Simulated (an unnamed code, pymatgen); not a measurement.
## What cell gives these lines?

A single-phase powder gives the lines below with Cu Kα (mean) X-rays, λ = 1.54184 Å. It contains Cd, Cl, F and Li. Its calculated density is 2.93 g/cm³.

Calculated pattern (pymatgen): kinematic powder X-ray diffraction, neutral independent atoms without anomalous dispersion, Lorentz-polarisation factor of an unpolarised beam without monochromator, isotropic B of 0.36 Å² (Cd), 0.65 Å² (Cl), 0.58 Å² (F) and 0.67 Å² (Li). Listed are lines of intensity 0.1 or more between 5° and 70°.

| 2θ (°) | d (Å) | I |
| --- | --- | --- |
| 16.884 | 5.2512 | 100.0 |
| 20.661 | 4.2990 | 50.0 |
| 23.962 | 3.7136 | 5.5 |
| 23.969 | 3.7126 | 5.5 |
| 26.801 | 3.3264 | 38.2 |
| 31.843 | 2.8103 | 0.4 |
| 31.848 | 2.8098 | 0.4 |
| 34.149 | 2.6256 | 44.7 |
| 38.324 | 2.3487 | 12.1 |
| 38.333 | 2.3481 | 12.1 |
| 40.248 | 2.2407 | 31.9 |
| 42.035 | 2.1495 | 11.8 |
| 43.929 | 2.0611 | 9.9 |
| 43.937 | 2.0608 | 9.9 |
| 45.603 | 1.9893 | 14.1 |
| 48.963 | 1.8603 | 1.8 |
| 48.967 | 1.8602 | 1.8 |
| 49.062 | 1.8568 | 7.1 |
| 49.076 | 1.8563 | 7.1 |
| 52.262 | 1.7504 | 4.5 |
| 53.777 | 1.7046 | 6.3 |
| 53.790 | 1.7042 | 6.3 |
| 55.228 | 1.6632 | 18.9 |
| 55.319 | 1.6607 | 1.2 |
| 55.328 | 1.6604 | 1.2 |
| 56.788 | 1.6212 | 4.5 |
| 58.180 | 1.5857 | 6.3 |
| 58.186 | 1.5855 | 6.3 |
| 59.689 | 1.5491 | 0.3 |
| 59.698 | 1.5489 | 0.3 |
| 63.911 | 1.4566 | 2.3 |
| 63.929 | 1.4562 | 2.3 |
| 65.093 | 1.4330 | 1.7 |
| 66.548 | 1.4051 | 5.0 |
| 66.560 | 1.4049 | 5.0 |
| 67.787 | 1.3824 | 2.6 |
| 67.948 | 1.3796 | 2.6 |
| 67.965 | 1.3792 | 2.6 |
| 69.220 | 1.3573 | 3.5 |

**Task.** Index the lines, give the cell and say what the absences tell of the space group.

The lines index on orthorhombic axes, where 1/d² = h²/a² + k²/b² + l²/c². Least squares over the listed lines gives 1/a² = 0.018137, 1/b² = 0.018128 and 1/c² = 0.054110 Å⁻².

```
2θ (°)  1/d² obs  hkl  1/d² calc
16.884   0.03626  110    0.03626
20.661   0.05411  001    0.05411
23.962   0.07251  020    0.07251
23.969   0.07255  200    0.07255
26.801   0.09037  111    0.09037
31.843   0.12662  021    0.12662
31.848   0.12666  201    0.12666
34.149   0.14506  220    0.14506
38.324   0.18129  130    0.18129
38.333   0.18137  310    0.18136
40.248   0.19917  221    0.19917
42.035   0.21644  002    0.21644
43.929   0.23540  131    0.23540
43.937   0.23548  311    0.23547
45.603   0.25270  112    0.25270
48.963   0.28895  022    0.28895
48.967   0.28899  202    0.28899
49.062   0.29005  040    0.29004
49.076   0.29020  400    0.29020
52.262   0.32638  330    0.32638
53.777   0.34415  041    0.34415
53.790   0.34431  401    0.34431
55.228   0.36150  222    0.36150
55.319   0.36259  240    0.36259
55.328   0.36270  420    0.36271
56.788   0.38049  331    0.38049
58.180   0.39772  132    0.39772
58.186   0.39780  312    0.39780
59.689   0.41670  241    0.41670
59.698   0.41682  421    0.41682
63.911   0.47132  150    0.47133
63.929   0.47156  510    0.47156
65.093   0.48699  003    0.48699
66.548   0.50648  042    0.50648
66.560   0.50664  402    0.50664
67.787   0.52325  113    0.52325
67.948   0.52544  151    0.52544
67.965   0.52567  511    0.52567
69.220   0.54282  332    0.54282
```

Cell: a = 7.4253 Å, b = 7.4273 Å, c = 4.2990 Å; volume 237.1 Å³. The axes may be named in another order, which changes the symbols below.

All indices obey h+k=2n, so the lattice is C-centred (C). The space group sets no further condition on zones or rows. Absences alone leave C222, Cmm2, C2mm, Cm2m and Cmmm; intensities must choose among them.

The cell's mass is ρV/1.6605 = 419 u, which 2 × LiCdCl2F (209.26 u each) matches.

The structure behind the pattern is LiCdCl2F in Cmmm (no. 65):

| site | atom | x | y | z |
| --- | --- | --- | --- | --- |
| 2b | Cd | 1/2 | 0 | 0 |
| 4e | Cl | 1/4 | 1/4 | 0 |
| 2c | F | 1/2 | 0 | 1/2 |
| 2d | Li | 0 | 0 | 1/2 |

A made-up structure: cell and coordinates come from a PBE relaxation of a made-up starting structure.

Measured cost of the runs behind these results (LiCdCl2F), all on 4 threads of Intel Xeon Platinum 8488C (Sapphire Rapids), shared host:

| program | run | level | atoms | k-mesh | cutoff | wall time |
| --- | --- | --- | --- | --- | --- | --- |
| pymatgen | X-ray powder pattern | – | – | – | – | 1.3 s |
| unnamed code | cell relaxation | PBE | 5 | 6×6×6 | 420 eV | 27 s |

[Logs are printed without paths, hosts, clocks, repeated set-up lines and the standing remarks that a program may print on its own settings, such as how far it seeks lower states.]

[A formula made up here can match a known compound.]
